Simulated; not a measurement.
# CaTiO3 (model cell, started as cubic perovskite with Ti in the octahedra): following an unstable mode, part 3 of 3

Wanted: the energy along a soft mode of CaTiO3 (model cell, started as cubic perovskite with Ti in the octahedra) and the structure at the end.

DFT LDA, scalar-relativistic, plane waves, PAW; PAW set soft_1.

So far. Step 5 (Energy along the mode, all amplitudes (two of the runs …): The lowest of the steps tried is at 0.45 Å, 57.7 meV/atom below the parent; the bottom of the well need not coincide with a step. Step 7 (The new phase in its own primitive cell): The largest force component left is 0.34 meV/Å and the pressure is 0.000 GPa, within the tolerances set. The cell now holds 10.74 Å³/atom. The relaxed cell has a, b, c = 5.346, 7.491, 5.363 Å (conventional setting).

### 8. Modes of the new phase

A relaxed structure may still be a saddle point, so its zone-centre modes are computed. The response to a homogeneous field gives the Born charges and the dielectric tensor.

input.yaml

```yaml
crystal:
  lattice:
    - [-2.6731144195, 3.7452733794, 2.6817217378]
    - [2.6731144195, -3.7452733794, 2.6817217378]
    - [2.6731144195, 3.7452733794, -2.6817217378]
  atoms:
    - { symbol: Ca, position: [0.7635440797, 0.0135440797, 0.75] }
    - { symbol: Ca, position: [0.2364559203, 0.9864559203, 0.25] }
    - { symbol: Ti, position: [0.5, 0.5, 0.0] }
    - { symbol: Ti, position: [0.0, 0.5, 0.5] }
    - { symbol: O, position: [0.6611606456, 0.4111606456, 0.25] }
    - { symbol: O, position: [0.3388393544, 0.5888393544, 0.75] }
    - { symbol: O, position: [0.7986549645, 0.0, 0.2986549645] }
    - { symbol: O, position: [0.2013450355, 0.0, 0.7013450355] }
    - { symbol: O, position: [0.2013450355, 0.5, 0.2013450355] }
    - { symbol: O, position: [0.7986549645, 0.5, 0.7986549645] }
kpoints:
  mp_grid: { grid: [8, 8, 8] }
hamiltonian:
  xc: lda
  pseudopotentials: { kind: paw, paw: { folder: soft_1 }, xc_functional: pbe }
scf:
  occupations: { method: fixed }
output:
  eigenvalues: true
phonons:
  method: dfpt
  dielectric: true
  rigid_motions: translations
```

Started as:

```
> dft run input.yaml --threads 4 --pin off --max-ram 16384MiB --backend cpu --events-out ev --progress --plain --runs-dir out
```

Numbers of over 12 decimals in the logs are rounded to 6 here.

Output:

```text
[...]
Crystal: 10 atoms, lattice volume = 107.393 Å³
Basis set: ecut = 420 eV, 2089 PW (Γ), exchange–correlation on 72×72×72 points (8 copies of the dense FFT grid, shifted against one another)
Bands: 50, of which v1, the nominal top of the filled ones, is band 40 counted from 1 (39 counted from 0)
Symmetry: 8 space group operations
k-points: 260 of 512 (irreducible under 1 space group operation, time reversal used)
[...]
SCF iter   1: F=—  HF=-11796.644077 eV  |F-HF|=—  |Δ(HF+E_count)|=         —  Δρ=6.20e-2  dr2=4.43e0  ethr=3.10e-3  ⟨swp⟩=5.4  Hψ=43320  notcnv=0  defer=1559
[...]
SCF iter  12: F=-11795.321211 eV  HF=-11795.321211 eV  |F-HF|=0.00e0  |Δ(HF+E_count)|=  2.00e-11  Δρ=6.15e-8  dr2=4.64e-12  ethr=1.00e-12  ⟨swp⟩=16.2  Hψ=79501  notcnv=0
SCF 1 converged in 12 iterations: F = -11795.321211 eV  dr2 = 4.64e-12
[...]
NSCF: frozen V_eff on 4 k-points
DFPT response loops at Γ: preconditioner auto → Resta (q_TF=auto, 2.598 Å⁻¹)  ε∞=5.1 (no band partly filled); β = 1.00, the filter's whole step (`scf.mixing.beta` (0.50) is not read by the response loops at its default; to damp them type it under 1.00, their step now; it binds the ground state too); Broyden in place of MSR1
── the response to a field inside a basis, on 8×8×8 k-points: an SCF that follows is theirs, and a resumed run solves both again ──
Bands: 41, of which v1, the nominal top of the filled ones, is band 40 counted from 1 (39 counted from 0)
k-points: 94 of 512
[...]
Eigensolver: Dense (94 Hₖ)
SCF iter   1: F=—  HF=-11795.253147 eV  |F-HF|=—  |Δ(HF+E_count)|=         —  Δρ=4.18e-4  dr2=4.85e-5  ethr=1.00e-1
[...]
SCF iter   5: F=-11795.253167 eV  HF=-11795.253167 eV  |F-HF|=4.96e-9  |Δ(HF+E_count)|=   7.01e-9  Δρ=5.00e-6  dr2=1.79e-8  ethr=1.72e-10
SCF 1 converged in 5 iterations: F = -11795.253167 eV  dr2 = 1.79e-8
[...]
SCF converged after 12 iterations
Free energy (F): -11795.321211 eV
[...]
Internal energy: -11795.321211 eV  (E = F + TS)
E sigma→0 (E₀):  -11795.321211 eV
Fermi energy:    9.328903 eV
[...]
--- Band table (eV; the first three rows and the last of 260) ---
  k-point 0: bands = [... 36 lower, 9.0158, 9.0691, 9.2238, 9.2872, 11.6094, 11.7178, 11.8740, 13.4902, ... 6 higher]
  k-point 1: bands = [... 36 lower, 8.8844, 9.0027, 9.1341, 9.1467, 11.7925, 11.9029, 11.9995, 13.5706, ... 6 higher]
  k-point 2: bands = [... 36 lower, 8.7385, 8.9051, 8.9605, 9.0358, 12.1767, 12.3175, 12.3268, 13.6550, ... 6 higher]
  k-point 259: bands = [... 36 lower, 7.9465, 8.7512, 8.9207, 9.3289, 11.7014, 13.0550, 13.1035, 13.5605, ... 6 higher]
--- Phonons (Γ-DFPT): 12 representative perturbations + reference, on 260 of 512 k-points (Σ response iterations 48) ---
  k mesh reduced under 1 symmetry operation, with k and −k counted as one. Each operation leaves every solved perturbation unchanged. A smaller set is not considered because the run solves the response to a homogeneous field
  ASR residual: 4.885e-5 → 0.000e0 eV/Å²; symmetrization residual: 5.814e-6 eV/Å²
  ASR residual per site (eV/Å²): 4.88e-5 4.88e-5 4.20e-5 4.20e-5 1.84e-5 1.84e-5 9.23e-6 9.23e-6 9.23e-6 9.23e-6
  Γ frequencies (cm⁻¹): 0.00 0.00 0.00 59.30 85.75 91.14 115.35 153.69 181.96 205.25 208.99 209.27 234.96 252.24 259.82 266.18 315.30 354.70 429.79 432.49 439.68 448.54 455.86 477.38 527.19 530.66 534.78 536.65 578.69 839.92
  ε∞ (high-frequency dielectric tensor):
        6.272638     0.000000    -0.000000
        0.000000     6.339133    -0.000000
       -0.000000    -0.000000     6.270480
  ε⁰ (static dielectric tensor: ions relaxed, cell fixed):
      489.607984     0.000000    -0.000000
        0.000000   357.310053     0.000000
       -0.000000     0.000000   105.263162
  ε⁰ − ε∞ (ionic part):
      483.335347     0.000000    -0.000000
        0.000000   350.970920     0.000000
       -0.000000     0.000000    98.992681
  softest optical mode at Γ: 59.30 cm⁻¹; the repairs (sum rule, projections) moved no ω² at Γ by more than (1.82 cm⁻¹)²
  Born effective charges Z* (e; rows j = field, columns β = displacement):
    site 0:
         2.46817    0.00000   -0.00000
         0.00000    2.36515    0.00000
        -0.00000    0.00000    2.55275
    site 1:
         2.46817    0.00000   -0.00000
         0.00000    2.36515    0.00000
        -0.00000    0.00000    2.55275
    site 2:
         6.93366    0.00000   -0.00000
         0.00000    7.09325   -0.71371
        -0.00000    1.02364    7.05291
    site 3:
         6.93366    0.00000   -0.00000
         0.00000    7.09325    0.71371
        -0.00000   -1.02364    7.05291
    site 4:
        -1.82643   -0.00000    0.00000
        -0.00000   -5.49391    0.00000
         0.00000    0.00000   -2.17844
    site 5:
        -1.82643   -0.00000    0.00000
        -0.00000   -5.49391    0.00000
         0.00000    0.00000   -2.17844
    site 6:
        -3.78770   -0.00000   -1.80034
        -0.00000   -1.98225    0.00000
        -1.68238   -0.00000   -3.71361
    site 7:
        -3.78770   -0.00000   -1.80034
        -0.00000   -1.98225    0.00000
        -1.68238   -0.00000   -3.71361
    site 8:
        -3.78770   -0.00000    1.80034
        -0.00000   -1.98225    0.00000
         1.68238    0.00000   -3.71361
    site 9:
        -3.78770   -0.00000    1.80034
        -0.00000   -1.98225    0.00000
         1.68238    0.00000   -3.71361
  Z* charge neutrality: 4.402e-3 e pre-enforcement
  solved inside a basis spanned on kpoints, on 8×8×8 k-points, its susceptibility summed on 10×10×10: ε∞ is read to err by 2.0e-2, Z* by 2.4e-2 e (field_mesh: kpoints solves on kpoints); Z* is corrected for what the basis lacks
  optical modes at Γ without the LO–TO term, one row a degenerate level:
      ω (cm⁻¹)  modes    IR ((D/Å)²/amu)
         59.30      1            80.0784
[...]
optical modes at Γ + LO–TO along q̂ = [1.0000, 0.0000, 0.0000]:
      ω (cm⁻¹)  modes    IR ((D/Å)²/amu)
[...]
optical modes at Γ + LO–TO along q̂ = [0.0000, 1.0000, 0.0000]:
      ω (cm⁻¹)  modes    IR ((D/Å)²/amu)
[...]
optical modes at Γ + LO–TO along q̂ = [0.0000, 0.0000, 1.0000]:
      ω (cm⁻¹)  modes    IR ((D/Å)²/amu)
[...]
429.79      1             0.0000
        432.49      1             0.0000
        448.54      1             7.6376
        455.86      1             0.0000
        477.38      1             0.0000
        513.58      1            10.3550
        527.19      1            26.4903
        530.66      1            35.8270
        534.78      1             0.0000
        536.65      1             0.0000
        806.59      1           152.1632
        839.92      1             0.0000
```

Wall time 4.1 min (4 threads of AMD EPYC 9R45, shared host); peak memory 5.8 GiB; 16 min of CPU time.

Numbers from this step:

```yaml
sum_rule_residual_before_enforcement: 4.88e-5 eV/Å²
miss_of_the_charge_sum_rule: 0.004402 e
estimated_error_of_the_dielectric_tensor: 0.02027
estimated_error_of_the_born_charges: 0.02448 e
point_group: mmm
highest_optical_mode_at_the_zone_centre_no_lo_to_term: 839.9 cm⁻¹
lowest_optical_zone_centre_mode: 59.3 cm⁻¹
mean_high_frequency_dielectric_constant: 6.294
largest_born_charge_third_of_the_trace: 7.027 e
mean_static_dielectric_constant: 317.4
top_of_the_zone_centre_spectrum_with_the_field: 839.9 cm⁻¹
```

Without the LO-TO term. Patterns of degenerate modes are one choice out of their space. The modes at Γ (shares of kinetic energy by element, %):

```
mode  frequency (cm⁻¹)  symmetry  Ca %  Ti %  O %
   1               0.0  acoustic    29    35   35
   2               0.0  acoustic    29    35   35
   3               0.0  acoustic    29    35   35
   4              59.3       B3u    26     6   69
   5              85.8       B2u     1    47   52
   6              91.1       B2g    28     0   72
   7             115.3       B1g     0     0  100
   8             153.7       B1u     2    61   37
   9             182.0       B3u    18    52   30
  10             205.2       B2g    71     0   29
  11             209.0       B2u    68    22   10
  12             209.3       B3g   100     0    0
  13             235.0        Ag    86     0   14
  14             252.2       B3u    26     7   67
  15             259.8       B1u    64     8   29
  16             266.2        Au     0     1   99
  17             315.3        Ag    14     0   86
  18             354.7       B1u     5     7   88
  19             429.8       B2g     2     0   98
  20             432.5        Au     0    99    1
  21             439.7       B1u     0    89   11
  22             448.5       B2u     1    96    3
  23             455.9       B3g     0     0  100
  24             477.4        Ag     0     0  100
  25             527.2       B2u     0     0  100
  26             530.7       B3u     0     0  100
  27             534.8       B1g     0     0  100
  28             536.6       B3g     0     0  100
  29             578.7       B1u     0     0  100
  30             839.9       B3g     0     0  100
```

Displacements in mode 4 (59.3 cm⁻¹), the largest set to 1:
```
Ca1 -0.43  0.00  0.00
Ca2 -0.43  0.00  0.00
Ti3 -0.19  0.00  0.00
Ti4 -0.19  0.00  0.00
O5   1.00  0.00  0.00
O6   1.00  0.00  0.00
O7   0.32  0.00  0.14
O8   0.32  0.00  0.14
O9   0.32  0.00 -0.14
O10  0.32  0.00 -0.14
```

Displacements in mode 28 (536.6 cm⁻¹), the largest set to 1:
```
Ca1  0.00 -0.01  0.00
Ca2  0.00  0.01  0.00
Ti3  0.00  0.00  0.00
Ti4  0.00  0.00  0.00
O5   0.00  1.00  0.00
O6   0.00 -1.00  0.00
O7  -0.37  0.00 -0.27
O8   0.37  0.00  0.27
O9  -0.37  0.00  0.27
O10  0.37  0.00 -0.27
```

Optical modes at the zone centre, without and with the macroscopic field of the longitudinal modes; each column is sorted by frequency, so a row need not hold one and the same mode. Modes with and without the field, by row:

```
rank among optical modes  no field (cm⁻¹)  q along (1, 0, 0) (cm⁻¹)  q along (0, 1, 0) (cm⁻¹)  q along (0, 0, 1) (cm⁻¹)
                       1             59.3                      85.8                      59.3                      59.3
                       2             85.8                      91.1                      91.1                      85.8
                       3             91.1                     115.3                     115.3                      91.1
                       4            115.3                     146.3                     153.7                     115.3
                       5            153.7                     153.7                       182                       182
                       6              182                     205.2                     205.2                     205.2
                       7            205.2                       209                     207.1                       209
                       8              209                     209.3                     209.3                     209.3
                       9            209.3                       235                       235                       235
                      10              235                     250.6                     252.2                     243.7
                      11            252.2                     259.8                     259.8                     252.2
                      12            259.8                     266.2                     266.2                     266.2
                      13            266.2                     315.3                     315.3                     315.3
                      14            315.3                     354.7                     354.7                     349.7
                      15            354.7                     429.8                     412.3                     418.3
                      16            429.8                     432.5                     429.8                     429.8
                      17            432.5                     439.7                     432.5                     432.5
                      18            439.7                     440.5                     439.7                     448.5
                      19            448.5                     448.5                     455.9                     455.9
                      20            455.9                     455.9                     477.4                     477.4
                      21            477.4                     477.4                     478.9                     513.6
                      22            527.2                     527.2                     530.7                     527.2
                      23            530.7                     534.8                     534.8                     530.7
                      24            534.8                     536.6                     536.6                     534.8
                      25            536.6                     578.7                     578.7                     536.6
                      26            578.7                     790.1                       778                     806.6
                      27            839.9                     839.9                     839.9                     839.9
```

Born charge (rows field, columns displacement) (e), principal values of the symmetric part by kind of site:

```
atom  atoms with these values    low  middle   high   mean
 Ca1                        2   2.37    2.47   2.55   2.46
 Ti3                        2   6.92    6.93   7.23   7.03
  O5                        2  -5.49   -2.18  -1.83  -3.17
  O7                        4  -5.49   -2.01  -1.98  -3.16
```

In full for O7:

```
-3.79  0.00 -1.80
 0.00 -1.98  0.00
-1.68  0.00 -3.71
```

High-frequency dielectric tensor:

```
6.27 0.00 0.00
0.00 6.34 0.00
0.00 0.00 6.27
```

Static dielectric tensor (ions relaxed, fixed cell):

```
489.6   0.0   0.0
  0.0 357.3   0.0
  0.0   0.0 105.3
```

Transverse modes. Lines of the infrared spectrum (strongest = 100):

```
position (cm⁻¹)  lines merged  relative intensity
             59             1                  62
             86             1                 100
             91             1                 0.0
            115             1                 0.0
            154             1                  83
            182             1                  36
            205             1                 0.0
            209             2                 1.9
            235             1                 0.0
            252             1                 1.6
            260             1                  16
            266             1                 0.0
            315             1                 0.0
            355             1                 2.4
            430             1                 0.0
            432             1                 0.0
            440             1                 6.8
            448             1                 5.9
            456             1                 0.0
            477             1                 0.0
            527             1                  21
            531             1                  28
            535             1                 0.0
            537             1                 0.0
            579             1                  21
            840             1                 0.0
```

Before it was imposed, the acoustic sum rule was missed by 4.9e-5 eV/Å² and the charge sum rule by 0.0044 e. Small misses are needed for a sound result but don't prove that mesh and cutoff are converged. The lowest optical mode is real, 59.3 cm⁻¹.

### 9. Outcome

```yaml
unstable_mode_of_the_parent: q = (-0.5, -0.5, -0.5), 221i cm⁻¹
depth_at_the_lowest_point_sampled: 57.7 meV/atom
largest_atomic_shift_at_that_point: 0.45 Å
space_group_reached_within_0p01_a: Imma
energy_gained_over_the_parent_first_relaxation_on_the_mesh_of_the_frozen_mode: 68.3 meV/atom
volume_per_atom_phase_reached: 10.7 Å³
gap_on_the_k_mesh_phase_reached: 2.28 eV
lowest_optical_zone_centre_mode_phase_reached: 59.3 cm⁻¹
highest_optical_mode_at_the_zone_centre_no_lo_to_term_phase_reached: 840 cm⁻¹
```

What this shows: Along this mode the structure falls into Imma, 68.3 meV/atom below the parent. At the parent's cell the well is 57.66 meV/atom deep on the steps tried, with its lowest point at a shift of 0.45 Å. Relaxing atoms and cell changes the gain by +10.59 meV/atom against the lowest step (energies at zero smearing). The new phase has no imaginary mode at the zone centre of its cell; other wavevectors were not checked. Of the 4 patterns followed to their end from this parent, this one reaches the lowest energy. Each path keeps the symmetry of its pattern, so a lower phase may lie along a pattern not tried. The PAW files were made for PBE and serve the other functionals too. The starting cell was built on a prototype and not taken from a measurement, so the phase need not exist.

[Logs are printed without paths, hosts, clocks, repeated set-up lines and the standing remarks that a program may print on its own settings, such as how far it seeks lower states.]

[Hosts, paths, dates, database ids (printed as entryN), source tags and the programs' standing remarks are cut or masked in the printed files.]
